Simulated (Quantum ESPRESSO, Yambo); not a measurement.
# A GW chain in Yambo: TeWS (2H monolayer (Janus)), part 2 of 3

How does a plane-wave GW calculation on TeWS (2H monolayer (Janus)) run from the first input to the gap?

Quantum ESPRESSO 7.5 and Yambo 5.3.0; PBE and many-body steps on it, plane waves. Known limits of the many-body steps: not at the basis limit; no spin-orbit coupling.

So far. Step 2 (Ground state): The gap is indirect, with the least direct gap 0.32 eV higher. Step 3 (Bands along the symmetry lines): The gap is 1.224 eV, as in the run before at this level.

### Step 4. Empty states on the mesh, 6×6×1 mesh, 73 bands

Level of this step: DFT, PBE, plane waves, norm-conserving pseudopotentials (Quantum ESPRESSO).

The sums over transitions need many empty states on a uniform mesh; this step solves for them.

Input file pw.in:

```
&control
  calculation = 'nscf'
  prefix = 'x'
  outdir = 'o'
  pseudo_dir = 'pseudo'
/
&system
  ibrav = 0
  nat = 3
  ntyp = 3
  ecutwfc = 88.0
  nbnd = 73
  force_symmorphic = .true.
/
&electrons
  conv_thr = 1e-9
  electron_maxstep = 80
  diago_full_acc = .true.
  diago_thr_init = 5e-6
/
ATOMIC_SPECIES
  W 183.84 W.upf
  S 32.06 S.upf
  Te 127.6 Te.upf
CELL_PARAMETERS angstrom
  3.3682708720 -0.0000000000 0.0000000000
  -1.6841354360 2.9170081420 0.0000000000
  0.0000000000 0.0000000000 16.0000000000
ATOMIC_POSITIONS crystal
  W 0.3333333333 0.6666666667 0.5091082976
  S 0.6666666667 0.3333333333 0.6015853731
  Te 0.6666666667 0.3333333333 0.3893063293
K_POINTS automatic
  6 6 1 0 0 0
```

The run is started by

```bash
$ OMP_NUM_THREADS=1 mpirun -n 4 pw.x -nk 4 -in pw.in > pw.out
```

What it wrote:

```text
[banner, memory and clock lines left out]
Program PWSCF v.7.5 starts

     Atomic positions and unit cell read from directory:
     o/x.save/

     Message from routine setup:
     using ibrav=0 with symmetry is DISCOURAGED, use correct ibrav instead

     G-vector sticks info

     bravais-lattice index     =            0
     lattice parameter (alat)  =       6.3651  a.u.
     unit-cell volume          =    1060.8677 (a.u.)^3
     number of atoms/cell      =            3
     number of atomic types    =            3
     number of electrons       =        44.00
     number of Kohn-Sham states=           73
     kinetic-energy cutoff     =      88.0000  Ry
     charge density cutoff     =     352.0000  Ry
     Exchange-correlation= PBE
                           (   1   4   3   4   0   0   0)

     celldm(1)=   6.365109  celldm(2)=   0.000000  celldm(3)=   0.000000
     celldm(4)=   0.000000  celldm(5)=   0.000000  celldm(6)=   0.000000

     crystal axes: (cart. coord. in units of alat)
               a(1) = (   1.000000  -0.000000   0.000000 )
               a(2) = (  -0.500000   0.866025   0.000000 )
               a(3) = (   0.000000   0.000000   4.750212 )

     reciprocal axes: (cart. coord. in units 2 pi/alat)
               b(1) = (  1.000000  0.577350 -0.000000 )
               b(2) = (  0.000000  1.154701 -0.000000 )
               b(3) = ( -0.000000 -0.000000  0.210517 )
     Pseudo is Norm-conserving + core correction, Zval = 14.0
     Generated using ONCVPSP code by D. R. Hamann
     Using radial grid of 1396 points,  8 beta functions with:
     Pseudo is Norm-conserving + core correction, Zval =  6.0
     Generated using ONCVPSP code by D. R. Hamann
     Using radial grid of 1146 points,  6 beta functions with:
     Pseudo is Norm-conserving + core correction, Zval = 24.0
     Generated using ONCVPSP code by D. R. Hamann
     Using radial grid of 1294 points,  8 beta functions with:
     W                14.00   183.84000     W ( 1.00)
     S                 6.00    32.06000     S ( 1.00)
     Te               24.00   127.60000     Te( 1.00)

      6 Sym. Ops. (no inversion) found

   Cartesian axes

     site n.     atom                  positions (alat units)
         1        W      tau(   1) = (  -0.0000000   0.5773503   2.4183722  )
         2        S      tau(   2) = (   0.5000000   0.2886751   2.8576579  )
         3        Te     tau(   3) = (   0.5000000   0.2886751   1.8492875  )

     number of k points=     7
                       cart. coord. in units 2pi/alat
        k(    1) = (   0.0000000   0.0000000   0.0000000), wk =   0.0555556
        k(    2) = (   0.0000000   0.1924501   0.0000000), wk =   0.3333333
        k(    3) = (   0.0000000   0.3849002   0.0000000), wk =   0.3333333
        k(    4) = (   0.0000000  -0.5773503   0.0000000), wk =   0.1666667
        k(    5) = (   0.1666667   0.2886751   0.0000000), wk =   0.3333333
        k(    6) = (   0.1666667   0.4811252   0.0000000), wk =   0.6666667
        k(    7) = (   0.3333333   0.5773503   0.0000000), wk =   0.1111111

     Dense  grid:   118015 G-vectors     FFT dimensions: (  40,  40, 192)

     The potential is recalculated from file :
     o/x.save/charge-density

     Starting wfcs are   27 randomized atomic wfcs +   46 random wfcs

     Band Structure Calculation

     End of band structure calculation

          k = 0.0000 0.0000 0.0000 ( 14851 PWs)   bands (ev):

  -157.1712-107.2222-107.2222-107.1557 -71.8029 -36.0246 -35.9275 -35.9275
   -34.5257 -34.5257 -34.4570 -34.4549 -34.4549 -11.7305 -10.3694  -3.6760
    -0.5612  -0.5612  -0.3190   1.4256   1.4256   2.3928   4.9979   4.9979
     5.9501   5.9501   6.1431   7.4014   7.4526   8.7058  10.4639  10.8231
[...]
26.9889

          k = 0.0000 0.1925 0.0000 ( 14839 PWs)   bands (ev):

  -157.1712-107.2223-107.2222-107.1557 -71.8011 -36.0228 -35.9703 -35.9387
[...]
28.1736

          k = 0.0000 0.3849 0.0000 ( 14802 PWs)   bands (ev):

  -157.1712-107.2225-107.2223-107.1557 -71.7976 -36.0598 -36.0148 -35.9610
[...]
22.1897  22.7215  23.1192  23.1512  23.5518  23.9635  24.0276  24.5853
    24.7628  25.5578  25.7321  26.1600  26.6491  27.1878  27.2964  27.6373
    28.1801

          k = 0.0000-0.5774 0.0000 ( 14706 PWs)   bands (ev):

     [... further k-points ...]

     highest occupied, lowest unoccupied level (ev):     2.3928    3.6169

     XML data file, pseudopotentials, collected wavefunctions
```

Elapsed: 19 s, on 4 MPI ranks of Arm Neoverse V2, shared host; peak memory 0.75 GiB.

This step gave:

```yaml
gap: 1.224 eV
k_of_the_valence_top: 0, 0, 0
k_of_the_conduction_bottom: 0.3333, 0.3333, 0
least_direct_gap: 1.541 eV
k_points_computed: 7
lowest_point_of_the_top_converged_band_above_the_valence_top: 24.60 eV
```

On this mesh the gap is 1.224 eV.

### Step 5. Conversion and set-up

This step: Yambo 5.3.0; conversion and set-up on PBE, plane waves, norm-conserving pseudopotentials.

The states are converted to the many-body program's format and the q mesh is built.

The run is started by

```bash
$ (cd o/x.save; p2y > p2y.log; mv SAVE ../..); yambo > setup.log
```

What it wrote:

```text
 Yambo, version 5.3.0

 [02] CORE Variables Setup
 =========================

  [02.01] Unit cells
  ==================

  Cell kind             :  HCP
  Atoms in the cell     :  W  S  Te
  number of W  atoms    :  1
  number of S  atoms    :  1
  number of Te atoms    :  1

  List of atomic masses
  Mass of W     :  183.8400
  Mass of S     :  32.06000
  Mass of Te    :  127.6000

  List of atomic coordinates    : [cc]
  W1       : -0.31826E-09   3.6749       15.393      order 1
  S1       :   3.18255   1.83745  18.18931  order 2
  Te1       :   3.18255   1.83745  11.77092  order 3

  Alat factors          :   6.36511   5.51235  30.23562 [a.u.]
  Direct lattice volume :   1060.87    [a.u.]
  Direct lattice vectors:  A[ 1 ]  A[ 2 ]  A[ 3 ]
   A[ 1 ]:  1.000000 -0.000000  0.000000  [iru]
   6.365109 -0.000000  0.000000  [cc]
   A[ 2 ]: -0.500000  1.000000  0.000000  [iru]
  -3.182555  5.512346  0.000000  [cc]
   A[ 3 ]:  0.000000  0.000000  1.000000  [iru]
    0.00000   0.00000  30.23562  [cc]

  Recip. lattice volume :  0.233818 [a.u.]
  Recip. lattice vectors:  B[ 1 ]  B[ 2 ]  B[ 3 ]
   B[ 1 ]:  1.000000  0.500000  0.000000  [iku]
   0.987129  0.569919 -0.000000  [cc]
   B[ 2 ]:  0.000000  1.000000  0.000000  [iku]
   0.000000  1.139839 -0.000000  [cc]
   B[ 3 ]:  0.000000  0.000000  1.000000  [iku]
  -0.000000 -0.000000  0.207807  [cc]

  [02.02] Symmetries
  ==================

  Inversion symmetry    : yes
  Spatial inversion     : no
  Inversion index       :   7
  K-space Time-reversal : yes
  Magnetic symmetries   : no
  Time-reversal derived K-space symmetries:   7  12
  Group table correct   : yes
  Symmetries units      :  [cc]

   [S  1]:   1.0000       0.0000       0.0000      0.47484E-16   1.0000       0.0000       0.0000       0.0000       1.0000
   [S  2]: -0.500000  0.866025  0.000000 -0.866025 -0.500000  0.000000  0.000000  0.000000  1.000000
   [S  3]: -0.500000 -0.866025  0.000000  0.866025 -0.500000  0.000000  0.000000  0.000000  1.000000
   [S  4]:  -1.0000       0.0000       0.0000     -0.69198E-15   1.0000       0.0000       0.0000       0.0000       1.0000
   [S  5]:  0.500000  0.866025  0.000000  0.866025 -0.500000  0.000000  0.000000  0.000000  1.000000
   [S  6]:  0.500000 -0.866025  0.000000 -0.866025 -0.500000  0.000000  0.000000  0.000000  1.000000
   [S* 7]:  -1.0000      -0.0000      -0.0000     -0.47484E-16  -1.0000      -0.0000      -0.0000      -0.0000      -1.0000
   [S* 8]:  0.500000 -0.866025 -0.000000  0.866025  0.500000 -0.000000 -0.000000 -0.000000 -1.000000
   [S* 9]:  0.500000  0.866025 -0.000000 -0.866025  0.500000 -0.000000 -0.000000 -0.000000 -1.000000
   [S*10]:   1.0000      -0.0000      -0.0000      0.69198E-15  -1.0000      -0.0000      -0.0000      -0.0000      -1.0000
   [S*11]: -0.500000 -0.866025 -0.000000 -0.866025  0.500000 -0.000000 -0.000000 -0.000000 -1.000000
[...]
K/Q-points units:
  rlu = crystal or reduced units; cc = cartesian coordinates; iku = interal k-units

  K [1]          [rlu]:  0.000000  0.000000  0.000000
         WF components:  14851
  K [2]          [rlu]:  0.000000  0.166667  0.000000
         WF components:  14839
  K [3]          [rlu]:  0.000000  0.333333  0.000000
         WF components:  14802
  K [4]          [rlu]:  0.000000 -0.500000  0.000000
         WF components:  14706
  K [5]          [rlu]:  0.166667  0.166667  0.000000
         WF components:  14799
  K [6]          [rlu]:  0.166667  0.333333  0.000000
         WF components:  14771
  K [7]          [rlu]:  0.333333  0.333333  0.000000
         WF components:  14778

  [02.05] Energies & Occupations
  ==============================

  [X] === General ===
  [X] Electronic Temperature                        :  0.000000  0.000000 [eV K]
  [X] Bosonic    Temperature                        :  0.000000  0.000000 [eV K]
  [X] Finite Temperature mode                       : no
  [X] El. density                                   :  0.27989E+24 [cm-3]
  [X] Fermi Level                                   :  2.392806 [eV]

  [X] === Gaps and Widths ===
  [X] Conduction Band Min                           :  1.224140 [eV]
  [X] Valence Band Max                              :  0.000000 [eV]
  [X] Filled Bands                                  :  22
  [X] Empty Bands                                   :   23   73
  [X] Direct Gap                                    :  1.540961 [eV]
  [X] Direct Gap localized at k                     :   7
  [X] Indirect Gap                                  :  1.224140 [eV]
  [X] Indirect Gap between kpts                     :   1   7
  [X] Last valence band width                       :  1.030875 [eV]
  [X] 1st conduction band width                     :  1.380971 [eV]

  E @ K [1]:  [eV]
  -159.5640 -109.6150 -109.6150 -109.5485  -74.1957  -38.4174  -38.3203  -38.3203
[...]
occ @ K [1]
[...]
E @ K [2]:  [eV]
[...]
occ @ K [2]
[...]
E @ K [3]:  [eV]
[...]
occ @ K [3]
[...]
E @ K [4]:  [eV]
[...]
occ @ K [4]
[...]
E @ K [5]:  [eV]
[...]
occ @ K [5]
[...]
E @ K [6]:  [eV]
[...]
occ @ K [6]
[...]
E @ K [7]:  [eV]
[...]
occ @ K [7]
[...]
0.000000  0.000000  0.000000  0.000000  0.000000  0.000000  0.000000  0.000000
   0.000000  0.000000  0.000000  0.000000  0.000000  0.000000  0.000000  0.000000

 [03] Transferred momenta grid and indexing
 ==========================================

 IBZ Q-points                                      :   7
 BZ  Q-points                                      :   36

 K/Q-points units:
 rlu = crystal or reduced units; cc = cartesian coordinates; iku = interal k-units

 Q [1]          [rlu]:  0.000000  0.000000  0.000000
 Q [2]          [rlu]:  0.91382E-17  0.16667       0.0000
 Q [3]          [rlu]:  0.18276E-16  0.33333       0.0000
 Q [4]          [rlu]: -0.27415E-16 -0.50000       0.0000
 Q [5]          [rlu]:  0.166667  0.166667  0.000000
 Q [6]          [rlu]:  0.166667  0.333333  0.000000
 Q [7]          [rlu]:  0.333333  0.333333  0.000000

  [03.01] X indexes
  =================

   [03.01.01] Sigma indexes
   ========================

 [06] Game Over & Game summary
```

(Part 2 of 3 ends here.)

[Paths, hosts, dates, memory and timing lines, banners, echoed tables and standing remarks are left out of the program output.]

[Logs are printed without paths, hosts, clocks, repeated set-up lines and the standing remarks that a program may print on its own settings, such as how far it seeks lower states.]

[Runs of the session that timed out or met a known fault of the program may be left out.]

[Hosts, paths, dates, database ids (printed as entryN), source tags and the programs' standing remarks are cut or masked in the printed files.]
